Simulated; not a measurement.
**Vibrations at Mg_Al-H in AlN (P6_3mc)**

Aim: the vibrational modes that Mg_Al-H brings to AlN (P6_3mc) at charge 0. Model: a cell of 192 host atoms with 1 Mg put on a site of the host and 1 H added, relaxed beforehand.

Calculated with an electronic-structure code; plane-wave PAW DFT, LDA; finite-displacement force constants among the atoms nearest to a defect, the others at rest.

## (1) Set-up

The cell holds 193 atoms: 95 Al, 96 N, 1 Mg and 1 H. Its edges and angles: a = 12.355 Å, b = 12.355 Å, c = 14.830 Å, α = 90.0°, β = 90.0°, γ = 120.0°. It derives from AlN (space group P6_3mc). Nearest the centre at fractional (0.417, 0.333, 0.499): Mg65 at 0.03 Å, N67 at 1.99 Å, N68 at 1.99 Å, N115 at 1.99 Å, N55 at 2.15 Å, Al66 at 3.04 Å, Al114 at 3.04 Å, N64 at 3.05 Å.

The cell's shortest repeat is 12.4 Å.

## (2) Vibrational modes, charge 0

Displacing only the atoms next to the defect is far cheaper than the whole cell and serves for modes that stay there; each atom costs up to six self-consistent solves.

The 7 atoms nearest to the defect's light atom are displaced in turn, the others stay at rest.

Input file phon.q0/input.yaml:

```yaml
crystal:
  lattice:
    - [12.35508456, 0.0, 0.0]
    - [-6.17754228, 10.6998171, 0.0]
    - [0.0, 0.0, 14.82981436]
  atoms:
    - { symbol: Al, position: [0.16580612827, 0.08346409143, 0.16419337205] }
    - { symbol: Al, position: [0.08344886792, 0.16773513204, 0.33174294027] }
    - { symbol: "N", position: [0.08306218726, 0.16714909133, 0.12599246105] }
    - { symbol: "N", position: [0.16607954691, 0.08366881664, 0.2916418704] }
    - { symbol: Al, position: [0.15689812611, 0.08166476484, 0.50332405213] }
    - { symbol: Al, position: [0.08310305984, 0.1679170416, 0.66718603214] }
    - { symbol: "N", position: [0.08226499332, 0.16797056619, 0.45964928391] }
    - { symbol: "N", position: [0.16620192938, 0.08357661286, 0.62822083226] }
    - { symbol: Al, position: [0.16637455231, 0.0831854034, 0.83363947197] }
    - { symbol: Al, position: [0.0831577778, 0.16715483929, 0.99889680035] }
    - { symbol: "N", position: [0.08340602866, 0.1669120459, 0.79414983382] }
    - { symbol: "N", position: [0.1666226417, 0.08349245387, 0.9608766866] }
    - { symbol: Al, position: [0.16673095469, 0.33394168058, 0.16501192996] }
    - { symbol: Al, position: [0.08347187541, 0.41712302098, 0.33237830004] }
    - { symbol: "N", position: [0.08354560032, 0.41742810048, 0.12615632127] }
    - { symbol: "N", position: [0.16606154676, 0.33347639649, 0.29187378016] }
    - { symbol: Al, position: [0.16646996065, 0.33582423101, 0.49908048441] }
    - { symbol: Al, position: [0.08358581942, 0.4171695378, 0.66592747202] }
    - { symbol: "N", position: [0.08198315242, 0.41739971479, 0.45964954639] }
    - { symbol: "N", position: [0.16618160896, 0.33345124326, 0.62682219704] }
    - { symbol: Al, position: [0.16690355713, 0.33406834926, 0.83278296193] }
    - { symbol: Al, position: [0.08353033987, 0.41724785427, 0.99895485422] }
    - { symbol: "N", position: [0.08343413528, 0.41712274396, 0.79331121578] }
    - { symbol: "N", position: [0.16666807587, 0.33374657593, 0.96004330903] }
    - { symbol: Al, position: [0.16699888722, 0.58378896956, 0.16572663536] }
    - { symbol: Al, position: [0.08364957547, 0.66713047025, 0.33245157564] }
    - { symbol: "N", position: [0.08367788575, 0.66719352011, 0.12662090659] }
    - { symbol: "N", position: [0.16706641044, 0.58400773622, 0.29312720672] }
    - { symbol: Al, position: [0.1669543451, 0.58367237005, 0.49885679493] }
    - { symbol: Al, position: [0.08343512908, 0.66670794871, 0.6658771693] }
    - { symbol: "N", position: [0.08385636211, 0.66755483866, 0.45982788955] }
    - { symbol: "N", position: [0.16688569162, 0.58379151479, 0.62640638918] }
    - { symbol: Al, position: [0.16697024253, 0.58374515907, 0.83236424742] }
    - { symbol: Al, position: [0.0835426479, 0.66692078422, 0.9992031557] }
    - { symbol: "N", position: [0.08363273127, 0.66710312202, 0.79317057811] }
    - { symbol: "N", position: [0.16692485295, 0.5838615623, 0.95971208823] }
    - { symbol: Al, position: [0.16691313797, 0.8336616651, 0.16569861216] }
    - { symbol: Al, position: [0.08238122124, 0.91673472826, 0.33136420224] }
    - { symbol: "N", position: [0.08330640332, 0.91660989517, 0.12646345238] }
    - { symbol: "N", position: [0.1672828017, 0.83439499205, 0.29342861197] }
    - { symbol: Al, position: [0.16637684882, 0.83259302282, 0.49993115368] }
    - { symbol: Al, position: [0.08292632087, 0.9162164193, 0.6669500348] }
    - { symbol: "N", position: [0.08366717475, 0.91759852486, 0.45982539111] }
    - { symbol: "N", position: [0.16707383174, 0.83398563476, 0.62696611283] }
    - { symbol: Al, position: [0.16677201313, 0.83338148019, 0.83288387397] }
    - { symbol: Al, position: [0.08323726357, 0.91658430958, 0.99916283068] }
    - { symbol: "N", position: [0.08331672733, 0.91670835793, 0.79390118264] }
    - { symbol: "N", position: [0.16688279288, 0.83360298945, 0.96009430795] }
    - { symbol: Al, position: [0.41781895611, 0.08346220927, 0.16418498139] }
    - { symbol: Al, position: [0.33459607801, 0.16901575268, 0.32297449793] }
    - { symbol: "N", position: [0.33386733085, 0.16757468983, 0.12728211422] }
    - { symbol: "N", position: [0.41776122823, 0.08366532387, 0.29163154551] }
    - { symbol: Al, position: [0.42491427374, 0.08166717899, 0.50331787608] }
    - { symbol: Al, position: [0.33357749362, 0.16699370944, 0.66857901746] }
    - { symbol: "N", position: [0.32163162741, 0.14312910785, 0.45314431953] }
    - { symbol: "N", position: [0.41753358623, 0.08357401538, 0.62821875211] }
    - { symbol: Al, position: [0.41697313676, 0.08318637863, 0.83363985438] }
    - { symbol: Al, position: [0.33381513373, 0.16746881319, 0.99908314564] }
    - { symbol: "N", position: [0.33258772524, 0.16501242222, 0.7954555653] }
    - { symbol: "N", position: [0.41703251668, 0.08349301369, 0.96087808507] }
    - { symbol: Al, position: [0.41783755706, 0.33551592627, 0.165006814] }
    - { symbol: Al, position: [0.33246738496, 0.41862771009, 0.33257745645] }
    - { symbol: "N", position: [0.33357974025, 0.41738407676, 0.1259165024] }
    - { symbol: "N", position: [0.41809896203, 0.3360308387, 0.29322618348] }
    - { symbol: Mg, position: [0.41598314111, 0.33181334251, 0.4969463205] }
    - { symbol: Al, position: [0.33366618631, 0.41589197334, 0.66592040414] }
    - { symbol: "N", position: [0.32718574194, 0.42054657695, 0.45695063749] }
    - { symbol: "N", position: [0.41558888178, 0.33101536853, 0.63330322142] }
    - { symbol: Al, position: [0.4168997068, 0.33363654891, 0.83127294814] }
    - { symbol: Al, position: [0.33369570261, 0.41716685216, 0.99843218755] }
    - { symbol: "N", position: [0.33291738852, 0.41726453393, 0.79396231861] }
    - { symbol: "N", position: [0.41691197372, 0.33366210304, 0.95949419889] }
    - { symbol: Al, position: [0.41713747927, 0.5841565393, 0.16514393655] }
    - { symbol: Al, position: [0.33379724998, 0.66696804396, 0.33243915212] }
    - { symbol: "N", position: [0.33344472463, 0.66715106162, 0.12615723921] }
    - { symbol: "N", position: [0.4173865642, 0.58477070303, 0.29199828286] }
    - { symbol: Al, position: [0.41558021503, 0.58244983712, 0.49854667757] }
    - { symbol: Al, position: [0.33361704121, 0.6664739056, 0.6656016044] }
    - { symbol: "N", position: [0.33358977316, 0.66817163933, 0.45970640294] }
    - { symbol: "N", position: [0.41656728723, 0.58315620879, 0.62640948218] }
    - { symbol: Al, position: [0.41683023529, 0.58362602163, 0.83227313084] }
    - { symbol: Al, position: [0.33354710939, 0.66695775704, 0.99891082401] }
    - { symbol: "N", position: [0.33354930356, 0.66710192564, 0.7930644291] }
    - { symbol: "N", position: [0.41702889826, 0.58397999127, 0.95969765502] }
    - { symbol: Al, position: [0.41712676869, 0.83346078206, 0.16547457919] }
    - { symbol: Al, position: [0.3345274624, 0.91673384627, 0.33135856634] }
    - { symbol: "N", position: [0.33346676245, 0.91660729298, 0.12646228338] }
    - { symbol: "N", position: [0.41735997798, 0.83373974916, 0.29288562761] }
    - { symbol: Al, position: [0.41709790074, 0.83299913796, 0.4991540779] }
    - { symbol: Al, position: [0.33345130779, 0.91621514506, 0.6669499193] }
    - { symbol: "N", position: [0.33408748983, 0.91759734638, 0.45982199215] }
    - { symbol: "N", position: [0.41684575776, 0.83373306291, 0.62653508531] }
    - { symbol: Al, position: [0.41704644186, 0.83334695954, 0.83259232554] }
    - { symbol: Al, position: [0.33350981153, 0.9165825298, 0.99916118712] }
    - { symbol: "N", position: [0.33355528521, 0.9167093498, 0.79390109676] }
    - { symbol: "N", position: [0.4170669899, 0.83367729113, 0.95987956974] }
    - { symbol: Al, position: [0.66717912873, 0.08371960767, 0.1656297266] }
    - { symbol: Al, position: [0.58445663657, 0.16773107203, 0.33173639632] }
    - { symbol: "N", position: [0.58425196133, 0.16714928106, 0.12599170481] }
    - { symbol: "N", position: [0.66703770347, 0.08361589678, 0.2930644417] }
    - { symbol: Al, position: [0.66828796321, 0.08372479213, 0.4992618288] }
    - { symbol: Al, position: [0.58497299677, 0.1679161256, 0.66718550277] }
    - { symbol: "N", position: [0.5858552259, 0.16796680066, 0.45964515015] }
    - { symbol: "N", position: [0.66690173878, 0.08357544875, 0.62666571362] }
    - { symbol: Al, position: [0.66705552945, 0.08341592809, 0.83270072092] }
    - { symbol: Al, position: [0.58416113374, 0.16715446459, 0.99889559105] }
    - { symbol: "N", position: [0.58366858935, 0.16691268928, 0.79415044703] }
    - { symbol: "N", position: [0.66707410245, 0.08349185801, 0.95988246021] }
    - { symbol: Al, position: [0.66737494907, 0.33394259961, 0.16501105502] }
    - { symbol: Al, position: [0.58632666403, 0.41862637964, 0.33257721844] }
    - { symbol: "N", position: [0.58396788971, 0.41738453517, 0.12591652671] }
    - { symbol: "N", position: [0.66758063824, 0.33347489696, 0.29187228256] }
    - { symbol: Al, position: [0.6695098469, 0.33582127624, 0.49908047321] }
    - { symbol: Al, position: [0.58238464272, 0.41589061635, 0.66592122418] }
    - { symbol: "N", position: [0.59351148295, 0.42054134943, 0.4569512354] }
    - { symbol: "N", position: [0.66743118069, 0.33345041182, 0.6268220025] }
    - { symbol: Al, position: [0.66732897134, 0.33406923233, 0.83278336473] }
    - { symbol: Al, position: [0.58363287218, 0.41716671727, 0.99843264338] }
    - { symbol: "N", position: [0.58451054924, 0.41726446461, 0.79396338562] }
    - { symbol: "N", position: [0.66724133876, 0.33374718912, 0.96004368601] }
    - { symbol: Al, position: [0.66718337072, 0.58415763973, 0.16514546198] }
    - { symbol: Al, position: [0.58344627736, 0.66672840985, 0.33223971579] }
    - { symbol: "N", position: [0.5837567541, 0.66734789874, 0.12592051525] }
    - { symbol: "N", position: [0.66755014878, 0.58476944739, 0.29199955708] }
    - { symbol: Al, position: [0.66702729007, 0.58244829263, 0.49854665548] }
    - { symbol: Al, position: [0.58314642376, 0.66613107104, 0.66534163168] }
    - { symbol: "N", position: [0.58333974439, 0.66651807924, 0.45964582562] }
    - { symbol: "N", position: [0.66675070575, 0.58315439173, 0.62640904888] }
    - { symbol: Al, position: [0.66696072126, 0.58362650104, 0.83227373489] }
    - { symbol: Al, position: [0.58365327565, 0.66714489128, 0.99872348293] }
    - { symbol: "N", position: [0.58352175692, 0.66687890879, 0.79297564083] }
    - { symbol: "N", position: [0.66711346358, 0.58398003786, 0.95969810549] }
    - { symbol: Al, position: [0.666878582, 0.83359109603, 0.16572322987] }
    - { symbol: Al, position: [0.58391671447, 0.91706106067, 0.33235660661] }
    - { symbol: "N", position: [0.58372274817, 0.91707538263, 0.12642557262] }
    - { symbol: "N", position: [0.66697115985, 0.83377249556, 0.2931192538] }
    - { symbol: Al, position: [0.66644584679, 0.8327316013, 0.49900057302] }
    - { symbol: Al, position: [0.58361180124, 0.91672460231, 0.66580826196] }
    - { symbol: "N", position: [0.58374935566, 0.91720471019, 0.45989820898] }
    - { symbol: "N", position: [0.66677233897, 0.83338219115, 0.62642129422] }
    - { symbol: Al, position: [0.6667582922, 0.83335076742, 0.83222358611] }
    - { symbol: Al, position: [0.58371064554, 0.91692423399, 0.99906066764] }
    - { symbol: "N", position: [0.58357497615, 0.91693816458, 0.79314134877] }
    - { symbol: "N", position: [0.66696538809, 0.83376715408, 0.9595844185] }
    - { symbol: Al, position: [0.91670743334, 0.08372004775, 0.16563203835] }
    - { symbol: Al, position: [0.83378723635, 0.16740811846, 0.33212677679] }
    - { symbol: "N", position: [0.83367153738, 0.16717580341, 0.12643595807] }
    - { symbol: "N", position: [0.91674938466, 0.08361852512, 0.29306701843] }
    - { symbol: Al, position: [0.91559287455, 0.08372467719, 0.49926248258] }
    - { symbol: Al, position: [0.83364442222, 0.16712857916, 0.66605305344] }
    - { symbol: "N", position: [0.83375080133, 0.16734604169, 0.45962371574] }
    - { symbol: "N", position: [0.91683419573, 0.08357521965, 0.62666649245] }
    - { symbol: Al, position: [0.91652447891, 0.08341518855, 0.83270125832] }
    - { symbol: Al, position: [0.83363083423, 0.1670970701, 0.99911059067] }
    - { symbol: "N", position: [0.83354895954, 0.16693464142, 0.79330178135] }
    - { symbol: "N", position: [0.9165808273, 0.08349160952, 0.95988262182] }
    - { symbol: Al, position: [0.91705436743, 0.3339427701, 0.16557262247] }
    - { symbol: Al, position: [0.83381800678, 0.41712145367, 0.33237815439] }
    - { symbol: "N", position: [0.83404692647, 0.41742889078, 0.1261563072] }
    - { symbol: "N", position: [0.91696960961, 0.33377344901, 0.29277962936] }
    - { symbol: Al, position: [0.91705027253, 0.33394046525, 0.4993784865] }
    - { symbol: Al, position: [0.83374525764, 0.4171689185, 0.66592744185] }
    - { symbol: "N", position: [0.83557131974, 0.41739708661, 0.45964956976] }
    - { symbol: "N", position: [0.91684407845, 0.33352572531, 0.6268112412] }
    - { symbol: Al, position: [0.91694607866, 0.33372834819, 0.83246198381] }
    - { symbol: Al, position: [0.83388258749, 0.41724785469, 0.99895524858] }
    - { symbol: "N", position: [0.83385153784, 0.41712307141, 0.79331139939] }
    - { symbol: "N", position: [0.91689567985, 0.33362856863, 0.95978580662] }
    - { symbol: Al, position: [0.91695503696, 0.58378998145, 0.16572767757] }
    - { symbol: Al, position: [0.83333707612, 0.66696555483, 0.33244058658] }
    - { symbol: "N", position: [0.83387121795, 0.66715295271, 0.12615877626] }
    - { symbol: "N", position: [0.91710670351, 0.58400651029, 0.29312759423] }
    - { symbol: Al, position: [0.9168781876, 0.58367064865, 0.49885661669] }
    - { symbol: Al, position: [0.83301820601, 0.66647234209, 0.66560128168] }
    - { symbol: "N", position: [0.83473951783, 0.6681690569, 0.45970738605] }
    - { symbol: "N", position: [0.91706831503, 0.58379058183, 0.62640649891] }
    - { symbol: Al, position: [0.91693784808, 0.58374571269, 0.83236476598] }
    - { symbol: Al, position: [0.83357456783, 0.66695872948, 0.99891255452] }
    - { symbol: "N", position: [0.83371532208, 0.66710099473, 0.7930642211] }
    - { symbol: "N", position: [0.91709916354, 0.58386149346, 0.95971233951] }
    - { symbol: Al, position: [0.91650039076, 0.83346314789, 0.16547844379] }
    - { symbol: Al, position: [0.83331282817, 0.91706255524, 0.33235839419] }
    - { symbol: "N", position: [0.83352049818, 0.91707588244, 0.12642673792] }
    - { symbol: "N", position: [0.91655226904, 0.83374150259, 0.29288977729] }
    - { symbol: Al, position: [0.91605899767, 0.83299608544, 0.49915427911] }
    - { symbol: Al, position: [0.83327535181, 0.91672445932, 0.66580810697] }
    - { symbol: "N", position: [0.83361655266, 0.91720467242, 0.45989970954] }
    - { symbol: "N", position: [0.91704970794, 0.83373241627, 0.62653521929] }
    - { symbol: Al, position: [0.91646422275, 0.83334665325, 0.8325928388] }
    - { symbol: Al, position: [0.83337760647, 0.91692543077, 0.99906176286] }
    - { symbol: "N", position: [0.83352678647, 0.91693733632, 0.79314110093] }
    - { symbol: "N", position: [0.91677373744, 0.83367707376, 0.95988000961] }
    - { symbol: H, position: [0.2748595675, 0.04958231294, 0.43273139521] }
  host:
    repeats: [4, 4, 3]
    atoms:
      - { symbol: Al, position: [0.66666667, 0.33333333, 0.49700755] }
      - { symbol: Al, position: [0.33333333, 0.66666667, 0.99700755] }
      - { symbol: "N", position: [0.33333333, 0.66666667, 0.37899245] }
      - { symbol: "N", position: [0.66666667, 0.33333333, 0.87899245] }
basis:
  ecutwfc: 420
  xc_grid: 2
hamiltonian:
  xc: lda
kpoints:
  mp_grid: { grid: [1, 1, 1] }
scf:
  occupations: { method: fermi_dirac, width: 0.01 }
  max_iter: 60
output: {}
checkpoint:
  read: "../q0.relax_smeared.run"
  write: "../phon.q0.run"
  compress: false
  write_wavefunctions: false
  write_every: 100000
phonons:
  supercell: [1, 1, 1]
  displaced_sites: [4, 42, 49, 52, 54, 90, 192]
```

Started as:

```
$ dft run input.yaml --threads 4 --pin off --max-ram 14131MiB --backend cpu --events-out ev --progress --plain --runs-dir out
```

Numbers of over 12 decimals in the logs are rounded to 6 here.

The program printed:

```text
[... repeated set-up lines and file paths are left out, and long positions are rounded to six places ...]
Engine: dft, aarch64-unknown-linux-gnu
Pseudopotentials: kind: paw
Pseudopotential: Al, paw, valence charge 3, recommended cutoff 420 eV (normal), Al.paw
Pseudopotential: N, paw, valence charge 5, recommended cutoff 420 eV (normal), N.paw
Pseudopotential: Mg, paw, valence charge 10, recommended cutoff 420 eV (normal), Mg.paw
[...]
unstable modes among the named sites: 0
  frequencies as built, with no sum rule (cm⁻¹): 311.91 318.58 356.08 364.36 461.15 468.44 468.46 483.50 490.31 534.88 594.45 599.74 610.38 632.07 638.52 674.67 701.53 710.51 984.89 990.53 3102.41
  zero-point energy: 0.898721 eV/cell   skipped modes (ω ≤ 0): 0
  not written: the harmonic force-constant file, the file of eigenvectors (these modes' are written with the force constants), the density of states and the dispersion, which are of every site
[key lines of the parts left out:]
SCF converged after 4 iterations
Free energy (F): -86826.770309 eV
Fermi energy:    9.355999 eV
```

Run time: 22 min. Hardware: 4 threads of Arm Neoverse V1, shared host; peak memory 3.2 GiB; 87 min of CPU time.

Frequencies (cm⁻¹): 312, 319, 356, 364, 461, 468, 468, 484, 490, 535, 594, 600, 610, 632, 639, 675, 702, 711, 985, 991, 3102.

The highest modes, neighbours within 0.3 cm⁻¹ together, with the atoms that hold the largest share of the mass-weighted motion:

| mode (cm⁻¹) | modes | mostly on | share |
| --- | --- | --- | --- |
| 3102 | 1 | H193 | 0.94 |
| 991 | 1 | H193 | 0.93 |
| 985 | 1 | H193 | 0.91 |
| 711 | 1 | 2 N atoms | 0.81 |
| 702 | 1 | 3 N atoms | 0.82 |
| 675 | 1 | 3 N atoms | 0.93 |
| 639 | 1 | 3 N atoms | 0.89 |
| 632 | 1 | 3 N atoms | 0.79 |
| 610 | 1 | 3 N atoms | 0.98 |
| 600 | 1 | 3 N atoms | 0.95 |
| 594 | 1 | 3 N atoms | 0.82 |
| 535 | 1 | 3 Al atoms | 0.64 |

Displacements in the mode at 3102 cm⁻¹, the longest set to 1:

| atom | x | y | z |
| --- | --- | --- | --- |
| H193 | 0.00 | 0.95 | 0.31 |
| N55 | 0.00 | -0.07 | -0.02 |

The same force constants with one atom's mass changed (harmonic; one of equivalent atoms and modes; a selection: the three modes with most weight on each atom were tried, and rows pass where the shift fits the atom's share). 0.113 u is the muon, whose zero-point motion makes the harmonic value poor.

| atom | mass (u) | new mass (u) | mode (cm⁻¹) | with the new mass (cm⁻¹) | old over new |
| --- | --- | --- | --- | --- | --- |
| H193 | 1.008 | 0.113 | 3102 | 8989 | 0.345 |
| H193 | 1.008 | 2.014 | 3102 | 2265 | 1.370 |
| H193 | 1.008 | 2.014 | 990 | 738 | 1.342 |
| H193 | 1.008 | 2.014 | 985 | 735 | 1.340 |
| H193 | 1.008 | 3.016 | 3102 | 1909 | 1.625 |
| H193 | 1.008 | 3.016 | 985 | 654 | 1.506 |
| N55 | 14.007 | 15.000 | 632 | 623 | 1.014 |
| N55 | 14.007 | 15.000 | 594 | 582 | 1.022 |
| N55 | 14.007 | 15.000 | 461 | 456 | 1.012 |

## (3) Outcome

| Item | Value |
| --- | --- |
| atoms displaced | 7 |
| highest modes | 3102, 991, 985, 711 cm⁻¹ |
| highest mode lies on | H193, share 0.94 |

The highest mode among the displaced atoms lies at 3102 cm⁻¹, with a share of 0.94 on H193. More than 3 % above the host's highest zone-centre mode (945 cm⁻¹, from a linear-response run of the host's unit cell, which may be at another functional or a lower cutoff, so it is good to some per cent) lie 3102 cm⁻¹ (H193), 991 cm⁻¹ (H193), 985 cm⁻¹ (H193). A mode above the host's spectrum can't spread into the crystal, and holding atoms can only lower the highest mode, so that one is local unless the host has higher modes off the zone centre. In the relaxed cell the nearest neighbours of H193 are N55 at 1.05 Å, Al5 at 1.99 Å and Al53 at 1.99 Å. Deuterium moves the 3102 cm⁻¹ mode to 2265 cm⁻¹, a ratio of 1.370 against √2 = 1.414 for a hydrogen on a fixed wall. These values are harmonic: anharmonicity lowers a free stretch of hydrogen by some per cent, and for hydrogen in a short hydrogen bond or a bridge it is much larger. Limits: harmonic modes at zero temperature, the far atoms held, one cell of 193 atoms sampled at the zone centre, and LDA's own bond lengths, which move frequencies by a few per cent.

[Logs are printed without paths, hosts, clocks, repeated set-up lines and the standing remarks that a program may print on its own settings, such as how far it seeks lower states.]

[Hosts, paths, dates, database ids (printed as entryN), source tags and the programs' standing remarks are cut or masked in the printed files.]

[For some hosts the program warned that the k-mesh of the response run may be too coarse for force constants and the static dielectric constant; such warnings are not shown here.]
